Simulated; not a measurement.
# The 2H-WSTe bilayer (2H stacking) under a gate, part 2 of 3

Wanted: Fermi level and gate voltage of the 2H-WSTe bilayer (2H stacking) as it is charged.

Plane-wave DFT, PBE-D3(BJ), built-in PAW (the session's first sound run).

So far. Step 2 (Relaxing the slab): The lattice constant a goes from 3.365 to 3.325 Å.

**3. Gated layer, added electrons 0, start network**

The slab is cut off from its images along the normal. A charged sheet stands for each gate, the layer takes the opposite charge, and a barrier ahead of the sheet keeps electrons from leaking to it. The uncharged case sets the zero; a dense mesh is needed because few carriers fill a small part of the zone.

The cell differs from the one that the last finished run ended in (c 52.177 → 50.482 Å).

Input file input.yaml:

```yaml
crystal:
  lattice:
    - [3.3250441343, 0.0, 0.0]
    - [-1.6625220671, 2.879572689, 0.0]
    - [0.0, 0.0, 50.4816557189]
  atoms:
    - { symbol: Te, position: [0.3333333333, 0.6666666667, 0.4021262716] }
    - { symbol: W, position: [0.0, 0.0, 0.4401568998] }
    - { symbol: S, position: [0.3333333333, 0.6666666667, 0.4696300471] }
    - { symbol: Te, position: [0.0, 0.0, 0.5303451407] }
    - { symbol: W, position: [0.3333333333, 0.6666666667, 0.568416366] }
    - { symbol: S, position: [0.0, 0.0, 0.5978737284] }
  periodic: [true, true, false]
  symmetry: { detect: true }
kpoints:
  mp_grid: { grid: [48, 48, 1] }
  band_path:
    path: [[0, 0, 0], [0.5, 0, 0], [0.33333333, 0.33333333, 0], [0, 0, 0]]
    npoints: 16
hamiltonian:
  xc: pbe
  dispersion: d3bj
scf:
  occupations: { method: fermi_dirac, width: 0.02585 }
  convergence: { dr2_threshold: 1.0e-10 }
output:
  forces: true
  eigenvalues: true
  dos: { projected: true, e_range: [-3, 3], de: 0.01 }
  write_potential: true
  write_density: true
  volumetric_format: npy
  elf: true
external_charges:
  - { charge: 0, barrier: 10, axis: 3, height: 33.682, sigma: 0.25 }
```

Command:

```bash
$ dft run input.yaml --threads 4 --pin off --max-ram 16384MiB --backend cpu --events-out ev --progress --plain --runs-dir out
```

Numbers of over 12 decimals in the logs are rounded to 6 here.

The program printed:

```text
[...]
Crystal: 6 atoms, lattice volume = 483.347 Å³
Basis set: ecut = 420 eV, 9553 PW (Γ), exchange–correlation on 48×48×720 points (8 copies of the dense FFT grid, shifted against one another)
Bands: 44, of which v1, the nominal top of the filled ones, is band 36 counted from 1 (35 counted from 0)
Symmetry: 6 space group operations
[...]
k-points: 217 of 2304 (time reversal used)
[...]
SCF iter   1: F=—  HF=-36538.432740 eV  |F-HF|=—  |Δ(HF+E_count)|=         —  Δρ=3.03e-3  dr2=7.47e-1  ethr=1.77e-3  ⟨swp⟩=19.9  Hψ=73916  notcnv=0  defer=27
[...]
SCF iter  19: F=-36538.357120 eV  HF=-36538.357120 eV  |F-HF|=5.53e-10  |Δ(HF+E_count)|=   1.11e-9  Δρ=7.41e-8  dr2=4.11e-11  ethr=1.00e-12  ⟨swp⟩=27.6  Hψ=98908  notcnv=0
SCF 1 converged in 19 iterations: F = -36538.357120 eV  dr2 = 4.11e-11
[...]
NSCF: frozen V_eff on 49 k-points
[...]
SCF converged after 19 iterations
Free energy (F): -36538.357120 eV
[...]
Internal energy: -36538.356411 eV  (E = F + TS)
E sigma→0 (E₀):  -36538.356766 eV
Entropy (-TS):   -0.000709 eV (-0.118 meV/atom)
Fermi energy:    -4.354862 eV
[...]
--- Forces (eV/Å), atoms and charges each counted from 1 ---
  atom   1  Te     0.00000000    -0.00000000     0.00971025
  atom   2  W     -0.00000000     0.00000000    -0.01748055
  atom   3  S      0.00000000    -0.00000000     0.00695330
  atom   4  Te    -0.00000000     0.00000000     0.00733359
  atom   5  W      0.00000000    -0.00000000    -0.02514301
  atom   6  S     -0.00000000    -0.00000000     0.01425415
  external charge   1     0.00000000     0.00000000     0.00437328
  max |Σ_I F_I| component, the external charges' with the atoms': 1.01e-6 eV/Å
--- Band table (eV; the first three rows and the last of 217) ---
  k-point 0: bands = [... 32 lower, -5.2791, -5.2791, -5.1694, -4.3998, -2.8889, -2.8889, -1.9920, -1.7838, ... 4 higher]
  k-point 1: bands = [... 32 lower, -5.3090, -5.2863, -5.1589, -4.4038, -2.8933, -2.8829, -1.9996, -1.8124, ... 4 higher]
  k-point 2: bands = [... 32 lower, -5.3773, -5.3069, -5.1498, -4.4157, -2.9045, -2.8662, -2.0611, -1.8519, ... 4 higher]
  k-point 216: bands = [... 32 lower, -7.6545, -6.6510, -5.8703, -4.7412, -4.1775, -3.2356, -3.0201, -2.2573, ... 4 higher]
```

It took 4.5 min on 4 threads of Arm Neoverse V1, shared host; peak memory 3 GiB.

Numbers from this step:

```yaml
energy_at_zero_smearing: -36538.3568 eV
gap_along_the_path: 0.1102 eV
smallest_direct_gap_along_the_path: 0.5636 eV
gap_the_smaller_of_path_and_mesh: 0.1102 eV
potential_beyond_the_upper_barrier_and_gate_less_the_barrier_from_the_fermi_level: 5.628 eV
```

Running mean over a fixed 2.7 Å (it still follows the layers) of the planar mean; beyond a gate it holds the 10 eV model barrier. The electron's electrostatic potential energy less the Fermi level by z:

| z (Å) | electron's electrostatic potential energy less the Fermi level (eV) |
| --- | --- |
| 4 | 3.08 |
| 5 | 3.08 |
| 6 | 3.08 |
| 7 | 3.08 |
| 8 | 3.08 |
| 9 | 3.08 |
| 10 | 3.08 |
| 11 | 3.08 |
| 12 | 3.08 |
| 13 | 3.08 |
| 14 | 3.08 |
| 15 | 3.08 |
| 16 | 3.08 |
| 17 | 3.04 |
| 18 | 2.42 |
| 19 | -0.219 |
| 20 | -3.25 |
| 21 | -7.73 |
| 22 | -10.7 |
| 23 | -10.7 |
| 24 | -4.27 |
| 25 | -1.28 |
| 26 | -0.668 |
| 27 | -4.28 |
| 28 | -8.42 |
| 29 | -9.88 |
| 30 | -6.37 |
| 31 | -0.126 |
| 32 | 4.47 |
| 33 | 8.02 |
| 34 | 11.8 |
| 35 | 15.2 |
| 36 | 15.6 |
| 37 | 15.6 |
| 38 | 15.6 |
| 39 | 15.6 |
| 40 | 15.6 |
| 41 | 15.6 |
| 42 | 15.6 |
| 43 | 15.6 |
| 44 | 15.6 |
| 45 | 15.6 |
| 46 | 15.6 |

The density of states has structure finer than the step of the table below, so its rows give means over 0.2 eV, whole bins alone (the curve runs from -3 to 2.05 eV). Peaks (eV: height): -2.26: 8.24, -1.95: 8.71, -1.75: 16.9, -0.65: 10.3, 0.98: 8.86, 1.23: 9.14, 1.45: 8.23.

Table of density of states by energy, zero at the Fermi level of the run, which the smearing sets inside the gap; means over each step:

| energy (eV) | density of states (states/eV a cell) |
| --- | --- |
| -2.8 | 3.66 |
| -2.6 | 3.48 |
| -2.4 | 2.90 |
| -2.2 | 6.41 |
| -2.0 | 4.55 |
| -1.8 | 6.36 |
| -1.6 | 4.20 |
| -1.4 | 2.00 |
| -1.2 | 2.77 |
| -1.0 | 1.33 |
| -0.8 | 1.95 |
| -0.6 | 5.74 |
| -0.4 | 1.71 |
| -0.2 | 0.690 |
| 0.0 | 0.490 |
| 0.2 | 2.41 |
| 0.4 | 3.44 |
| 0.6 | 1.76 |
| 0.8 | 1.17 |
| 1.0 | 4.05 |
| 1.2 | 6.02 |
| 1.4 | 5.84 |
| 1.6 | 3.09 |
| 1.8 | 1.91 |

Projected DOS per atom over height of the atomic layer and energy from the Fermi level. Layers: Te W S Te W S from below.

Values in states/eV, 22 rows by 6 columns, each cell a mean:
```
0.36 1.55 0.64 0.47 1.43 0.21
0.16 0.32 0.15 0.15 0.59 0.08
0.36 1.71 1.05 0.53 1.57 0.18
0.62 2.96 0.61 0.32 0.79 0.12
0.69 2.82 0.37 0.03 0.10 0.01
0.27 0.73 0.10 0.00 0.00 0.00
0.43 1.25 0.15 0.01 0.01 0.00
0.79 2.16 0.25 0.02 0.04 0.01
0.29 0.66 0.08 0.01 0.03 0.01
0.00 0.00 0.00 0.01 0.36 0.24
0.00 0.00 0.00 0.12 0.86 0.32
0.01 0.02 0.00 1.06 3.03 1.04
0.00 0.12 0.12 0.48 0.68 0.34
0.01 0.13 0.11 0.33 0.88 0.17
0.01 0.16 0.13 0.58 1.31 0.31
0.14 0.81 0.24 0.48 0.69 0.25
0.81 2.38 0.78 0.88 0.65 0.45
0.51 0.99 0.41 1.19 0.59 0.88
0.50 1.18 0.26 1.93 0.97 1.15
0.49 1.16 0.17 0.44 0.25 0.17
0.47 1.01 0.27 0.66 0.52 0.40
0.60 0.63 0.29 0.41 1.20 1.09
```
Columns: height of the atomic layer (Å) from 20.3 to 30.2 (not evenly spaced); rows upwards: energy from the Fermi level (eV) from -2.98 to 2.02.

The electronic bands at the labelled points (eV, zero at the Fermi level of the run, which the smearing sets inside the gap):

| point | band 33 | band 34 | band 35 | band 36 | band 37 | band 38 | band 39 | band 40 |
| --- | --- | --- | --- | --- | --- | --- | --- | --- |
| Γ | -0.92 | -0.92 | -0.81 | -0.04 | 1.47 | 1.47 | 2.36 | 2.57 |
| halfway | -2.19 | -1.83 | -1.15 | -0.82 | 0.36 | 1.16 | 1.47 | 2.07 |
| M | -2.18 | -1.91 | -1.03 | -0.74 | 0.87 | 1.05 | 1.97 | 2.19 |
| halfway | -2.74 | -2.28 | -1.62 | -0.48 | 0.60 | 1.36 | 1.66 | 2.00 |
| K | -3.30 | -2.30 | -1.52 | -0.39 | 0.18 | 1.12 | 1.33 | 2.10 |
| halfway | -2.03 | -1.77 | -1.72 | -0.56 | 0.12 | 0.99 | 1.16 | 1.82 |
| Γ | -0.92 | -0.92 | -0.81 | -0.04 | 1.47 | 1.47 | 2.36 | 2.57 |

Valence density in the ca plane at fractional y = 0.667, with atoms of Te and S and W within 0.2 Å of it. It is the smooth field of the valence electrons, not physical close to the nuclei.

Ten steps, logarithmic in the rise over the least value, from '0' (0 e/Å³) to '9' (14 e/Å³), each cell a mean:
```
00000000000001122223332211000122333222222332
00000000000001112223332111000123333222222332
00000000000011222222322222100112332222222222
00000000000123454322223343210011222235543221
00000000000125787422223444321001122357764211
00000000000136998532224424421001112467775210
00000000000135898422224434421001112367774210
00000000000124665322223444321011222346653211
00000000000012333222222332110012222223332222
```
Columns run along c (16.0 Å, from fractional 0.30 to 0.61 of the cell), rows up along a (3.3 Å). Atoms in or near the plane, at fractional coordinates: Te at (0.40, 0.33), S at (0.47, 0.33), W at (0.57, 0.33).

Electrostatic potential energy in the ca plane at fractional y = 0.667, with atoms of Te and S and W within 0.2 Å of it. With pseudopotentials it is smooth inside the atoms' cores, unlike the true potential.

Ten even steps from '0' (-46 eV) to '9' (-1 eV), each cell a mean:
```
99999999999999888876567899999987557898898888
99999999999999989876567899999986557899998878
99999999999998777887678889999997667887788889
99999999999986555688888656899998888863247899
99999999999975897578886101599999998610005899
99999999999967999578984021389999998500003899
99999999999966999578985010489999998600003899
99999999999975675588887423799999888730026899
99999999999997656787778878999998778876678899
```
Columns run along c (16.0 Å, from fractional 0.30 to 0.61 of the cell; values clipped at the 3rd and 97th percentile), rows up along a (3.3 Å). Atoms in or near the plane, at fractional coordinates: Te at (0.40, 0.33), S at (0.47, 0.33), W at (0.57, 0.33).

ELF in the ca plane at fractional y = 0.667, with atoms of Te and S and W within 0.2 Å of it. It is the smooth field of the valence electrons, not physical close to the nuclei.

Ten even steps from '0' (0.00) to '9' (0.91), each cell a mean:
```
00000000000123444322322332101476555543346777
00000000000012233212321221001476555543346788
00000000001355555532223565410366556532235777
00000000135786545652236888851134555334533554
00000000258975212453247758983012343257663221
00000001368974001342257405994000122374274221
00000001368974101443257526994001233365474221
00000000147886434553247889972023454346653343
00000000013576555642224787630255556422224666
```
Columns run along c (16.0 Å, from fractional 0.30 to 0.61 of the cell), rows up along a (3.3 Å). Atoms in or near the plane, at fractional coordinates: Te at (0.40, 0.33), S at (0.47, 0.33), W at (0.57, 0.33).

The gap, the smaller of path and mesh, is 0.110 eV.

**4. Gated layer, added electrons 1×10¹³ per cm²**

Edit input.yaml of step 3 so:

```diff
@@ -14,2 +14,3 @@
   symmetry: { detect: true }
+total_charge: -0.009575
 kpoints:
@@ -28,3 +29,2 @@
   eigenvalues: true
-  dos: { projected: true, e_range: [-3, 3], de: 0.01 }
   write_potential: true
@@ -32,4 +32,4 @@
   volumetric_format: npy
-  elf: true
 external_charges:
   - { charge: 0, barrier: 10, axis: 3, height: 33.682, sigma: 0.25 }
+  - { charge: 0.009575, axis: 3, height: 35.182, sigma: 0.5 }
```

The program printed:

```text
[...]
Crystal: 6 atoms, lattice volume = 483.347 Å³
Basis set: ecut = 420 eV, 9553 PW (Γ), exchange–correlation on 48×48×720 points (8 copies of the dense FFT grid, shifted against one another)
Bands: 44, of which v1, the nominal top of the filled ones, is band 36 counted from 1 (35 counted from 0)
Symmetry: 6 space group operations
[...]
k-points: 217 of 2304 (time reversal used)
[...]
SCF iter   1: F=—  HF=-36539.362615 eV  |F-HF|=—  |Δ(HF+E_count)|=         —  Δρ=1.86e-2  dr2=7.14e0  ethr=3.10e-3  ⟨swp⟩=21.2  Hψ=75416  notcnv=0
[...]
SCF iter  25: F=-36538.407367 eV  HF=-36538.407367 eV  |F-HF|=1.09e-10  |Δ(HF+E_count)|=  3.35e-10  Δρ=2.05e-8  dr2=1.13e-11  ethr=1.00e-12  ⟨swp⟩=11.5  Hψ=66783  notcnv=0
SCF 1 converged in 25 iterations: F = -36538.407367 eV  dr2 = 1.13e-11
[...]
SCF converged after 25 iterations
an eigenvalue changed by more than its tolerance at an iteration that met the thresholds in force, so the SCF went on 2 times, its first undamped step at iteration 23: the last check found none over its tolerance
Free energy (F): -36538.407367 eV
[...]
Internal energy: -36538.406482 eV  (E = F + TS)
E sigma→0 (E₀):  -36538.406924 eV
Entropy (-TS):   -0.000884 eV (-0.147 meV/atom)
Fermi energy:    -3.928784 eV
[...]
--- Forces (eV/Å), atoms and charges each counted from 1 ---
  atom   1  Te     0.00000000     0.00000000    -0.00100066
  atom   2  W     -0.00000000     0.00000000    -0.00187857
  atom   3  S      0.00000000     0.00000000     0.00130958
  atom   4  Te    -0.00000000     0.00000000     0.00400993
  atom   5  W      0.00000000    -0.00000000    -0.02904789
  atom   6  S     -0.00000000    -0.00000000     0.02254571
  external charge   1     0.00000000     0.00000000     0.00492899
  external charge   2     0.00000000     0.00000000    -0.00086607
  max |Σ_I F_I| component, the external charges' with the atoms': 1.02e-6 eV/Å
--- Band table (eV; the first three rows and the last of 217) ---
  k-point 0: bands = [... 32 lower, -4.9583, -4.9583, -4.7965, -4.0940, -2.4937, -2.4937, -1.5882, -1.3826, ... 4 higher]
  k-point 1: bands = [... 32 lower, -4.9837, -4.9654, -4.7899, -4.0982, -2.4981, -2.4876, -1.5960, -1.4109, ... 4 higher]
  k-point 2: bands = [... 32 lower, -5.0473, -4.9860, -4.7840, -4.1107, -2.5095, -2.4709, -1.6587, -1.4492, ... 4 higher]
  k-point 216: bands = [... 32 lower, -7.2943, -6.3333, -5.4706, -4.4180, -3.7782, -2.8443, -2.6990, -1.8611, ... 4 higher]
```

Wall time 7.2 min (4 threads); peak memory 3 GiB; 29 min of CPU time.

This step gave:

```
energy at zero smearing                                                             : -36538.4069 eV
potential beyond the upper barrier and gate, less the barrier, from the Fermi level : 4.796 eV
```

The electronic bands at the labelled points (eV, zero at the Fermi level):

| point | band 33 | band 34 | band 35 | band 36 | band 37 | band 38 | band 39 | band 40 |
| --- | --- | --- | --- | --- | --- | --- | --- | --- |
| Γ | -1.03 | -1.03 | -0.87 | -0.17 | 1.44 | 1.44 | 2.34 | 2.55 |
| halfway | -2.26 | -1.90 | -1.26 | -0.94 | 0.33 | 1.13 | 1.39 | 2.01 |
| M | -2.24 | -1.94 | -1.15 | -0.84 | 0.84 | 1.03 | 1.93 | 2.10 |
| halfway | -2.84 | -2.38 | -1.66 | -0.59 | 0.58 | 1.33 | 1.59 | 1.94 |
| K | -3.37 | -2.40 | -1.54 | -0.49 | 0.15 | 1.08 | 1.23 | 2.07 |
| halfway | -2.14 | -1.86 | -1.76 | -0.68 | 0.09 | 0.96 | 1.09 | 1.76 |
| Γ | -1.03 | -1.03 | -0.87 | -0.17 | 1.44 | 1.44 | 2.34 | 2.55 |

Against the uncharged case this takes +0.83 V.

**5. Gated layer, added electrons 3×10¹³ per cm²**

Edit input.yaml of step 4 so:

```diff
@@ -14,3 +14,3 @@
   symmetry: { detect: true }
-total_charge: -0.009575
+total_charge: -0.028724
 kpoints:
@@ -34,2 +34,2 @@
   - { charge: 0, barrier: 10, axis: 3, height: 33.682, sigma: 0.25 }
-  - { charge: 0.009575, axis: 3, height: 35.182, sigma: 0.5 }
+  - { charge: 0.028724, axis: 3, height: 35.182, sigma: 0.5 }
```

The program printed:

```text
[...]
Crystal: 6 atoms, lattice volume = 483.347 Å³
Basis set: ecut = 420 eV, 9553 PW (Γ), exchange–correlation on 48×48×720 points (8 copies of the dense FFT grid, shifted against one another)
Bands: 44, of which v1, the nominal top of the filled ones, is band 36 counted from 1 (35 counted from 0)
Symmetry: 6 space group operations
[...]
k-points: 217 of 2304 (time reversal used)
[...]
--- Band table (eV; the first three rows and the last of 217) ---
  k-point 0: bands = [... 32 lower, -4.3599, -4.3599, -4.0415, -3.5159, -1.6682, -1.6682, -0.7837, -0.7837, ... 4 higher]
  k-point 1: bands = [... 32 lower, -4.3794, -4.3670, -4.0390, -3.5211, -1.6729, -1.6622, -0.7946, -0.7774, ... 4 higher]
  k-point 2: bands = [... 32 lower, -4.4331, -4.3873, -4.0375, -3.5364, -1.6851, -1.6457, -0.8268, -0.8082, ... 4 higher]
  k-point 216: bands = [... 32 lower, -6.5377, -5.7340, -4.6316, -3.8118, -2.9404, -2.1011, -2.0342, -1.0450, ... 4 higher]
[key lines of the parts left out:]
SCF converged after 21 iterations
Free energy (F): -36538.484633 eV
Fermi energy:    -3.067445 eV
```

Run time: 5.5 min. Hardware: 4 threads; peak memory 3 GiB.

Electronic bands along the path, in eV, zero at the Fermi level:

| point | band 33 | band 34 | band 35 | band 36 | band 37 | band 38 | band 39 | band 40 |
| --- | --- | --- | --- | --- | --- | --- | --- | --- |
| Γ | -1.29 | -1.29 | -0.97 | -0.45 | 1.40 | 1.40 | 2.28 | 2.28 |
| halfway | -2.35 | -2.00 | -1.51 | -1.23 | 0.30 | 1.10 | 1.18 | 1.92 |
| M | -2.31 | -1.96 | -1.44 | -1.10 | 0.82 | 1.00 | 1.77 | 1.84 |
| halfway | -3.10 | -2.63 | -1.69 | -0.86 | 0.56 | 1.29 | 1.39 | 1.82 |
| K | -3.47 | -2.67 | -1.56 | -0.74 | 0.13 | 0.97 | 1.03 | 2.02 |
| halfway | -2.39 | -2.10 | -1.81 | -0.95 | 0.06 | 0.86 | 0.95 | 1.64 |
| Γ | -1.29 | -1.29 | -0.97 | -0.45 | 1.40 | 1.40 | 2.28 | 2.28 |

Against the uncharged case this takes +2.55 V.

**6. Gated layer, added electrons 6×10¹³ per cm²**

Edit input.yaml of step 5 so:

```diff
@@ -14,3 +14,3 @@
   symmetry: { detect: true }
-total_charge: -0.028724
+total_charge: -0.057448
 kpoints:
@@ -34,2 +34,2 @@
   - { charge: 0, barrier: 10, axis: 3, height: 33.682, sigma: 0.25 }
-  - { charge: 0.028724, axis: 3, height: 35.182, sigma: 0.5 }
+  - { charge: 0.057448, axis: 3, height: 35.182, sigma: 0.5 }
```

The program printed:

```text
[...]
Crystal: 6 atoms, lattice volume = 483.347 Å³
Basis set: ecut = 420 eV, 9553 PW (Γ), exchange–correlation on 48×48×720 points (8 copies of the dense FFT grid, shifted against one another)
Bands: 44, of which v1, the nominal top of the filled ones, is band 36 counted from 1 (35 counted from 0)
Symmetry: 6 space group operations
[...]
k-points: 217 of 2304 (time reversal used)
[...]
--- Band table (eV; the first three rows and the last of 217) ---
  k-point 0: bands = [... 32 lower, -3.4644, -3.4644, -2.9800, -2.5926, -0.4527, -0.4527, 0.0812, 0.0812, ... 4 higher]
  k-point 1: bands = [... 32 lower, -3.4808, -3.4713, -2.9768, -2.6003, -0.4577, -0.4468, 0.0693, 0.0875, ... 4 higher]
  k-point 2: bands = [... 32 lower, -3.5274, -3.4913, -2.9707, -2.6233, -0.4710, -0.4304, 0.0363, 0.1049, ... 4 higher]
  k-point 216: bands = [... 32 lower, -5.3654, -4.8329, -3.3984, -2.9054, -1.7078, -1.2072, -0.8570, -0.1078, ... 4 higher]
[key lines of the parts left out:]
SCF converged after 16 iterations
Free energy (F): -36538.543468 eV
Fermi energy:    -1.831479 eV
```

It took 4.6 min on 4 threads; peak memory 3 GiB; 18 min of CPU time.

Against the uncharged case this takes +5.05 V.

**7. Gated layer, added electrons 10×10¹³ per cm²**

Edit input.yaml of step 6 so:

```diff
@@ -14,3 +14,3 @@
   symmetry: { detect: true }
-total_charge: -0.057448
+total_charge: -0.095747
 kpoints:
@@ -34,2 +34,2 @@
   - { charge: 0, barrier: 10, axis: 3, height: 33.682, sigma: 0.25 }
-  - { charge: 0.057448, axis: 3, height: 35.182, sigma: 0.5 }
+  - { charge: 0.095747, axis: 3, height: 35.182, sigma: 0.5 }
```

The program printed:

```text
[...]
Crystal: 6 atoms, lattice volume = 483.347 Å³
Basis set: ecut = 420 eV, 9553 PW (Γ), exchange–correlation on 48×48×720 points (8 copies of the dense FFT grid, shifted against one another)
Bands: 44, of which v1, the nominal top of the filled ones, is band 36 counted from 1 (35 counted from 0)
Symmetry: 6 space group operations
[...]
k-points: 217 of 2304 (time reversal used)
[...]
--- Band table (eV; the first three rows and the last of 217) ---
  k-point 0: bands = [... 32 lower, -2.2231, -2.2231, -1.7305, -1.2213, 1.0687, 1.0687, 1.2837, 1.2837, ... 4 higher]
  k-point 1: bands = [... 32 lower, -2.2379, -2.2298, -1.7267, -1.2294, 1.0633, 1.0745, 1.2686, 1.2900, ... 4 higher]
  k-point 2: bands = [... 32 lower, -2.2801, -2.2494, -1.7180, -1.2542, 1.0493, 1.0905, 1.2273, 1.3074, ... 4 higher]
  k-point 216: bands = [... 32 lower, -3.8602, -3.5878, -1.8678, -1.6496, -0.1724, 0.0316, 0.5942, 1.1946, ... 4 higher]
[key lines of the parts left out:]
SCF converged after 16 iterations
Free energy (F): -36538.521447 eV
Fermi energy:    -0.315317 eV
```

Elapsed: 4.6 min, on 4 threads; peak memory 3 GiB.

Against the uncharged case this takes +8.12 V.

[end of part 2 of 3]

[Logs are printed without paths, hosts, clocks, repeated set-up lines and the standing remarks that a program may print on its own settings, such as how far it seeks lower states.]

[Hosts, paths, dates, database ids (printed as entryN), source tags and the programs' standing remarks are cut or masked in the printed files.]

[Maps of the electrostatic potential energy from the program leave out the sawtooth potential of an applied field or a dipole correction, so their vacuum need not be flat; planar profiles and work functions include it.]

[The density of states shown here was stored with 400 of the rows of the run's finer table, so its peaks can read low, often by over a quarter, or be missed, and its means over a window can be off by a tenth or more.]
